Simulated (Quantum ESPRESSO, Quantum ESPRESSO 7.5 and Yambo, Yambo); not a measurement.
**A GW chain in Yambo: CdI2 (1T monolayer)**

How does a plane-wave GW calculation on CdI2 (1T monolayer) run from the first input to the gap?

Method: PBE and many-body steps on it, plane waves, in Quantum ESPRESSO 7.5 and Yambo 5.3.0.

## (1) Set-up

The cell holds 3 atoms: 1 Cd and 2 I. Cell: a = 4.167 Å, b = 4.167 Å, c = 16.000 Å, α = 90.0°, β = 90.0°, γ = 120.0°. It derives from  ([{'formula': 'CdI2', 'spacegroup': 164, 'source': 'prototype of the bulk crystal'}]). Vacuum lies along c.

The start is a generated structure, not a measured one. Spin-orbit coupling is left out unless a step names it.

## (2) Relaxation

This step: Quantum ESPRESSO 7.5; DFT, PBE, plane waves, norm-conserving pseudopotentials.

Gaps follow bond lengths, so the structure is brought to rest first.

File pw.in:

```
&control
  calculation = 'vc-relax'
  prefix = 'x'
  outdir = 'o'
  pseudo_dir = 'pseudo'
  forc_conv_thr = 4e-4
  nstep = 60
/
&system
  ibrav = 0
  nat = 3
  ntyp = 2
  ecutwfc = 117.3
  nbnd = 22
  force_symmorphic = .true.
  occupations = 'smearing'
  smearing = 'fd'
  degauss = 0.002
/
&electrons
  conv_thr = 1e-9
  electron_maxstep = 80
  mixing_beta = 0.5
/
&ions
/
&cell
  press_conv_thr = 0.3
  cell_dofree = '2Dxy'
/
ATOMIC_SPECIES
  Cd 112.41 Cd.upf
  I 126.9 I.upf
CELL_PARAMETERS angstrom
  4.1672583800 0.0000000000 0.0000000000
  -2.0836291900 3.6089516212 0.0000000000
  0.0000000000 0.0000000000 16.0000000000
ATOMIC_POSITIONS crystal
  Cd 0.0000000000 0.0000000000 0.5000000000
  I 0.3333333333 0.6666666667 0.6058322221
  I 0.6666666667 0.3333333333 0.3941677779
K_POINTS automatic
  6 6 1 0 0 0
```

The run is started by

```bash
> OMP_NUM_THREADS=1 mpirun -n 8 pw.x -nk 8 -in pw.in > pw.out
```

What it wrote:

```text
Program PWSCF v.7.5 starts

     This program is part of the open-source Quantum ESPRESSO suite
     for quantum simulation of materials; please cite
         "P. Giannozzi et al., J. Phys.:Condens. Matter 21 395502 (2009);
         "P. Giannozzi et al., J. Phys.:Condens. Matter 29 465901 (2017);
         "P. Giannozzi et al., J. Chem. Phys. 152 154105 (2020);
     in publications or presentations arising from this work. More details at
     Message from routine setup:
     using ibrav=0 with symmetry is DISCOURAGED, use correct ibrav instead

     Message from routine divide_et_impera:
     suboptimal parallelization: some nodes have no k-points

     G-vector sticks info

     bravais-lattice index     =            0
     lattice parameter (alat)  =       7.8750  a.u.
     unit-cell volume          =    1623.8581 (a.u.)^3
     number of atoms/cell      =            3
     number of atomic types    =            2
     number of electrons       =        34.00
     number of Kohn-Sham states=           22
     kinetic-energy cutoff     =     117.3000  Ry
     charge density cutoff     =     469.2000  Ry
     scf convergence threshold =      1.0E-09
     mixing beta               =       0.5000
     number of iterations used =            8  plain     mixing
     energy convergence thresh.=      1.0E-04
     force convergence thresh. =      4.0E-04
     press convergence thresh. =      3.0E-01
     Exchange-correlation= PBE
                           (   1   4   3   4   0   0   0)
     nstep                     =           60

     celldm(1)=   7.874977  celldm(2)=   0.000000  celldm(3)=   0.000000
     celldm(4)=   0.000000  celldm(5)=   0.000000  celldm(6)=   0.000000

     crystal axes: (cart. coord. in units of alat)
               a(1) = (   1.000000   0.000000   0.000000 )
               a(2) = (  -0.500000   0.866025   0.000000 )
               a(3) = (   0.000000   0.000000   3.839455 )

     reciprocal axes: (cart. coord. in units 2 pi/alat)
               b(1) = (  1.000000  0.577350 -0.000000 )
               b(2) = (  0.000000  1.154701  0.000000 )
               b(3) = (  0.000000 -0.000000  0.260454 )
     Pseudo is Norm-conserving + core correction, Zval = 20.0
     Generated using ONCVPSP code by D. R. Hamann
     Using radial grid of 1368 points,  6 beta functions with:
     Pseudo is Norm-conserving + core correction, Zval =  7.0
     Generated using ONCVPSP code by D. R. Hamann
     Using radial grid of 1196 points,  6 beta functions with:
     Cd               20.00   112.41000     Cd( 1.00)
     I                 7.00   126.90000     I ( 1.00)

     12 Sym. Ops., with inversion, found

   Cartesian axes

     site n.     atom                  positions (alat units)
[...]
12 Sym. Ops., with inversion, found

   Cartesian axes

     site n.     atom                  positions (alat units)
         1        Cd     tau(   1) = (  -0.0000000  -0.0000000   1.9197274  )
         2        I      tau(   2) = (  -0.0000000   0.6005464   2.3324252  )
         3        I      tau(   3) = (   0.5200885   0.3002732   1.5070295  )

     number of k points=     7  Fermi-Dirac smearing, width (Ry)=  0.0020
                       cart. coord. in units 2pi/alat
[...]
k(    6) = (   0.1602292   0.4625417   0.0000000), wk =   0.6666667
        k(    7) = (   0.3204583   0.5550501   0.0000000), wk =   0.1111111

     Dense  grid:   301385 G-vectors     FFT dimensions: (  60,  60, 216)

     Initial potential from superposition of free atoms

     starting charge      33.9996, renormalised to      34.0000
     Starting wfcs are   18 randomized atomic wfcs +    4 random wfcs

     per-process dynamical memory:   214.1 Mb

     Self-consistent Calculation

[...]
total energy              =    -402.54666287 Ry
[...]
iteration # 11     ecut=   117.30 Ry     beta= 0.50

     total energy              =    -402.54666287 Ry
     estimated scf accuracy    <          1.1E-11 Ry

     iteration # 12     ecut=   117.30 Ry     beta= 0.50

     End of self-consistent calculation

          k = 0.0000 0.0000 0.0000 ( 37659 PWs)   bands (ev):

[...]
k =-0.0000 0.1850 0.0000 ( 37659 PWs)   bands (ev):

[...]
k =-0.0000 0.3700 0.0000 ( 37686 PWs)   bands (ev):

  -103.2953 -64.3589 -64.3588 -64.3568 -13.2551 -13.0782  -9.2776  -9.2056
    -9.1355  -9.1071  -9.0795  -5.1856  -4.0797  -3.1745  -2.9241  -2.3019
[...]
k = 0.0000-0.5551 0.0000 ( 37702 PWs)   bands (ev):

     [... further k-points ...]

     the Fermi energy is    -0.6195 ev

!    total energy              =    -402.54666287 Ry
     estimated scf accuracy    <          1.7E-13 Ry
     smearing contrib. (-TS)   =       0.00000000 Ry
     internal energy E=F+TS    =    -402.54666287 Ry

     The total energy is F=E-TS. E is the sum of the following terms:
     one-electron contribution =    -941.53132457 Ry
     hartree contribution      =     469.68904088 Ry
     xc contribution           =     -64.32620638 Ry
     ewald contribution        =     133.62182721 Ry

     convergence has been achieved in  12 iterations

     Forces acting on atoms (cartesian axes, Ry/au):

[...]
atom    2 type  2   force =     0.00000000   -0.00000000   -0.00029246
     atom    3 type  2   force =    -0.00000000   -0.00000000    0.00029246

     Total force =     0.000414     Total SCF correction =     0.000000

     Computing stress (Cartesian axis) and pressure

          total   stress  (Ry/bohr**3)                   (kbar)     P=       -0.23
[...]
0.00000000  -0.00000180   0.00000000            0.00       -0.26        0.00
  -0.00000000  -0.00000000  -0.00000114           -0.00       -0.00       -0.17

     XML data file, charge density, pseudopotentials, collected wavefunctions

=------------------------------------------------------------------------------=
   JOB DONE.
=------------------------------------------------------------------------------=
```

It took 3.3 min on 8 MPI ranks of Arm Neoverse V2, shared host; peak memory 2.3 GiB.

Relaxation path:

```
step  energy less that of the first step (eV)  largest force (eV/Å)  volume (Å³)
   1                                   0.0000                0.5151       240.63
   2                                  -0.0217                0.4242       241.91
   3                                  -0.0412                0.3320       243.33
   4                                  -0.0631                0.2066       245.45
   5                                  -0.0826                0.0421       248.66
   6                                  -0.0893                0.0897       251.80
   7                                  -0.0901                0.1055       252.55
   8                                  -0.0912                0.1128       253.37
   9                                  -0.0931                0.1133       254.60
  10                                  -0.0957                0.1010       256.45
  11                                  -0.0985                0.0624       259.24
  12                                  -0.0993                0.0240       260.47
  13                                  -0.0994                0.0075       260.35
  14                                  -0.0995                0.0075       260.35
```

```
cell as run  before  after  change
      a (Å)   4.167  4.335  +4.0 %
      b (Å)   4.167  4.335  +4.0 %
```

The atoms that moved most (Å, along periodic axes as changes of fractional coordinates times the final cell, across vacuum about the mean position):

```
atom     dx     dy      dz  length
  I2  0.000  0.000   0.027   0.027
  I3  0.000  0.000  -0.027   0.027
```

The relaxed structure:

```
Cd I
1.0
     4.33469    0.00000    0.00000
    -2.16734    3.75395    0.00000
     0.00000    0.00000   16.00000
Cd I
1 2
Direct
  0.00000 0.00000 0.50000
  0.33333 0.66667 0.60749
  0.66667 0.33333 0.39251
```

## (3) Ground state

The ground-state density comes first.

File pw.in:

```
&control
  calculation = 'scf'
  prefix = 'x'
  outdir = 'o'
  pseudo_dir = 'pseudo'
  tprnfor = .true.
  tstress = .true.
/
&system
  ibrav = 0
  nat = 3
  ntyp = 2
  ecutwfc = 94.0
  nbnd = 40
  force_symmorphic = .true.
/
&electrons
  conv_thr = 1e-10
  electron_maxstep = 80
  mixing_beta = 0.5
/
ATOMIC_SPECIES
  Cd 112.41 Cd.upf
  I 126.9 I.upf
CELL_PARAMETERS angstrom
  4.3346860282 -0.0000000000 0.0000000000
  -2.1673430141 3.7539482179 0.0000000000
  0.0000000000 0.0000000000 16.0000000000
ATOMIC_POSITIONS crystal
  Cd 0.0000000000 0.0000000000 0.5000000000
  I 0.3333333333 0.6666666667 0.6074886550
  I 0.6666666667 0.3333333333 0.3925113450
K_POINTS automatic
  9 9 1 0 0 0
```

What it wrote:

```text
[banner, memory and clock lines left out]
Program PWSCF v.7.5 starts

     Message from routine setup:
     using ibrav=0 with symmetry is DISCOURAGED, use correct ibrav instead

     G-vector sticks info

     bravais-lattice index     =            0
     lattice parameter (alat)  =       8.1914  a.u.
     unit-cell volume          =    1756.9626 (a.u.)^3
     number of atoms/cell      =            3
     number of atomic types    =            2
     number of electrons       =        70.00
     number of Kohn-Sham states=           40
     kinetic-energy cutoff     =      94.0000  Ry
     charge density cutoff     =     376.0000  Ry
     scf convergence threshold =      1.0E-10
     mixing beta               =       0.5000
     number of iterations used =            8  plain     mixing
     Exchange-correlation= PBE
                           (   1   4   3   4   0   0   0)

     celldm(1)=   8.191369  celldm(2)=   0.000000  celldm(3)=   0.000000
     celldm(4)=   0.000000  celldm(5)=   0.000000  celldm(6)=   0.000000

     crystal axes: (cart. coord. in units of alat)
               a(1) = (   1.000000  -0.000000   0.000000 )
               a(2) = (  -0.500000   0.866025   0.000000 )
               a(3) = (   0.000000   0.000000   3.691155 )

     reciprocal axes: (cart. coord. in units 2 pi/alat)
               b(1) = (  1.000000  0.577350 -0.000000 )
               b(2) = (  0.000000  1.154701 -0.000000 )
               b(3) = ( -0.000000 -0.000000  0.270918 )
     Pseudo is Norm-conserving + core correction, Zval = 20.0
     Generated using ONCVPSP code by D. R. Hamann
     Using radial grid of 1368 points,  6 beta functions with:
     Pseudo is Norm-conserving + core correction, Zval = 25.0
     Generated using ONCVPSP code by D. R. Hamann
     Using radial grid of 1188 points,  8 beta functions with:
     Cd               20.00   112.41000     Cd( 1.00)
     I                25.00   126.90000     I ( 1.00)

     12 Sym. Ops., with inversion, found

   Cartesian axes

     site n.     atom                  positions (alat units)
         1        Cd     tau(   1) = (   0.0000000   0.0000000   1.8455777  )
         2        I      tau(   2) = (  -0.0000000   0.5773503   2.2423351  )
         3        I      tau(   3) = (   0.5000000   0.2886751   1.4488204  )

     number of k points=    12
                       cart. coord. in units 2pi/alat
        k(    1) = (   0.0000000   0.0000000   0.0000000), wk =   0.0246914
        k(    2) = (   0.0000000   0.1283001   0.0000000), wk =   0.1481481
        k(    3) = (   0.0000000   0.2566001   0.0000000), wk =   0.1481481
        k(    4) = (   0.0000000   0.3849002   0.0000000), wk =   0.1481481
        k(    5) = (   0.0000000   0.5132002   0.0000000), wk =   0.1481481
        k(    6) = (   0.1111111   0.1924501   0.0000000), wk =   0.1481481
        k(    7) = (   0.1111111   0.3207501   0.0000000), wk =   0.2962963
        k(    8) = (   0.1111111   0.4490502   0.0000000), wk =   0.2962963
        k(    9) = (   0.1111111   0.5773503   0.0000000), wk =   0.1481481
        k(   10) = (   0.2222222   0.3849002   0.0000000), wk =   0.1481481
        k(   11) = (   0.2222222   0.5132002   0.0000000), wk =   0.2962963
        k(   12) = (   0.3333333   0.5773503   0.0000000), wk =   0.0493827

     Dense  grid:   216241 G-vectors     FFT dimensions: (  54,  54, 192)

     Initial potential from superposition of free atoms

     starting charge      69.9996, renormalised to      70.0000
     Starting wfcs are   36 randomized atomic wfcs +    4 random wfcs

     per-process dynamical memory:   176.8 Mb

     Self-consistent Calculation

     iteration #  1     ecut=    94.00 Ry     beta= 0.50

     Threshold (ethr) on eigenvalues was too large:
     Diagonalizing with lowered threshold

     total energy              =   -1601.72433557 Ry
     estimated scf accuracy    <       0.08694287 Ry

     iteration #  2     ecut=    94.00 Ry     beta= 0.50

     total energy              =   -1601.74515352 Ry
     estimated scf accuracy    <       0.03184973 Ry

     iteration #  3     ecut=    94.00 Ry     beta= 0.50

     total energy              =   -1601.75144728 Ry
     estimated scf accuracy    <       0.00177192 Ry

     iteration #  4     ecut=    94.00 Ry     beta= 0.50

     total energy              =   -1601.75169221 Ry
     estimated scf accuracy    <       0.00017249 Ry

     iteration #  5     ecut=    94.00 Ry     beta= 0.50

     total energy              =   -1601.75170909 Ry
     estimated scf accuracy    <       0.00001886 Ry

     iteration #  6     ecut=    94.00 Ry     beta= 0.50

     total energy              =   -1601.75171140 Ry
     estimated scf accuracy    <       0.00000050 Ry

     iteration #  7     ecut=    94.00 Ry     beta= 0.50

     total energy              =   -1601.75171159 Ry
     estimated scf accuracy    <       0.00000010 Ry

     iteration #  8     ecut=    94.00 Ry     beta= 0.50

     total energy              =   -1601.75171161 Ry
     estimated scf accuracy    <       0.00000002 Ry

     iteration #  9     ecut=    94.00 Ry     beta= 0.50

     total energy              =   -1601.75171161 Ry
     estimated scf accuracy    <          6.8E-10 Ry

     iteration # 10     ecut=    94.00 Ry     beta= 0.50

     total energy              =   -1601.75171161 Ry
     estimated scf accuracy    <          1.2E-10 Ry

     iteration # 11     ecut=    94.00 Ry     beta= 0.50

     End of self-consistent calculation

          k = 0.0000 0.0000 0.0000 ( 27105 PWs)   bands (ev):

  -174.8546-174.8546-121.8271-121.8271-121.8271-121.8271-121.8073-121.8073
  -102.3076 -63.3707 -63.3707 -63.3685 -44.5334 -44.5334 -44.5332 -44.5332
   -44.5165 -44.5165 -44.5155 -44.5155 -44.5109 -44.5102 -12.6184 -12.1607
    -8.3196  -8.3196  -8.2095  -8.1484  -8.1484  -3.9625  -1.5850  -1.1620
    -1.1620  -0.9163  -0.9163   1.8709   3.6299   5.0714   5.3788   5.3804

          k = 0.0000 0.1283 0.0000 ( 27090 PWs)   bands (ev):

  -174.8546-174.8546-121.8271-121.8271-121.8271-121.8271-121.8073-121.8073
  -102.3076 -63.3708 -63.3707 -63.3685 -44.5334 -44.5332 -44.5330 -44.5330
   -44.5165 -44.5164 -44.5158 -44.5156 -44.5106 -44.5100 -12.5680 -12.1491
    -8.3117  -8.2951  -8.1999  -8.1511  -8.1471  -3.9560  -1.6513  -1.5140
    -1.3254  -1.2171  -0.9015   2.1678   4.0564   4.8077   5.3584   5.5098

          k = 0.0000 0.2566 0.0000 ( 27042 PWs)   bands (ev):

  -174.8546-174.8546-121.8271-121.8271-121.8271-121.8271-121.8073-121.8073
  -102.3076 -63.3708 -63.3707 -63.3685 -44.5334 -44.5329 -44.5327 -44.5322
   -44.5162 -44.5162 -44.5157 -44.5154 -44.5103 -44.5097 -12.4338 -12.1203
    -8.2962  -8.2377  -8.1717  -8.1515  -8.1383  -3.9955  -2.4365  -1.8182
    -1.6390  -1.4174  -0.9401   2.3283   4.2693   5.2484   5.5009   6.0317

          k = 0.0000 0.3849 0.0000 ( 27036 PWs)   bands (ev):

     [... further k-points ...]

     highest occupied, lowest unoccupied level (ev):    -0.9015    1.6308

!    total energy              =   -1601.75171161 Ry
     estimated scf accuracy    <          4.4E-12 Ry

     The total energy is the sum of the following terms:
     one-electron contribution =   -3610.33921446 Ry
     hartree contribution      =    1749.62066510 Ry
     xc contribution           =    -207.14019146 Ry
     ewald contribution        =     466.10702920 Ry

     convergence has been achieved in  11 iterations

     Forces acting on atoms (cartesian axes, Ry/au):

     atom    1 type  1   force =    -0.00000000    0.00000000    0.00000000
     atom    2 type  2   force =     0.00000000   -0.00000000   -0.00047041
     atom    3 type  2   force =    -0.00000000    0.00000000    0.00047041

     Total force =     0.000665     Total SCF correction =     0.000013

     Computing stress (Cartesian axis) and pressure

          total   stress  (Ry/bohr**3)                   (kbar)     P=      -17.61
  -0.00011966   0.00000000   0.00000000          -17.60        0.00        0.00
   0.00000000  -0.00011966   0.00000000            0.00      -17.60        0.00
   0.00000000   0.00000000  -0.00011971            0.00        0.00      -17.61

     XML data file, charge density, pseudopotentials, collected wavefunctions
```

Wall time 50 s (8 MPI ranks); peak memory 2.2 GiB.

This step gave:

* total energy: -21792.9422 eV
* gap: 2.532 eV
* k of the valence top: 0, 0.1111, 0
* k of the conduction bottom: 0, 0.4444, 0
* least direct gap: 2.694 eV
* pressure: -1.761 GPa

The gap is indirect, with the least direct gap 0.16 eV higher.

With these pseudopotential files and this cutoff the stress is not reliable, so the pressure is no result.

(Part 1 of 3 ends here.)

[Paths, hosts, dates, memory and timing lines, banners, echoed tables and standing remarks are left out of the program output.]

[Logs are printed without paths, hosts, clocks, repeated set-up lines and the standing remarks that a program may print on its own settings, such as how far it seeks lower states.]

[Runs of the session that timed out or met a known fault of the program may be left out.]

[Hosts, paths, dates, database ids (printed as entryN), source tags and the programs' standing remarks are cut or masked in the printed files.]
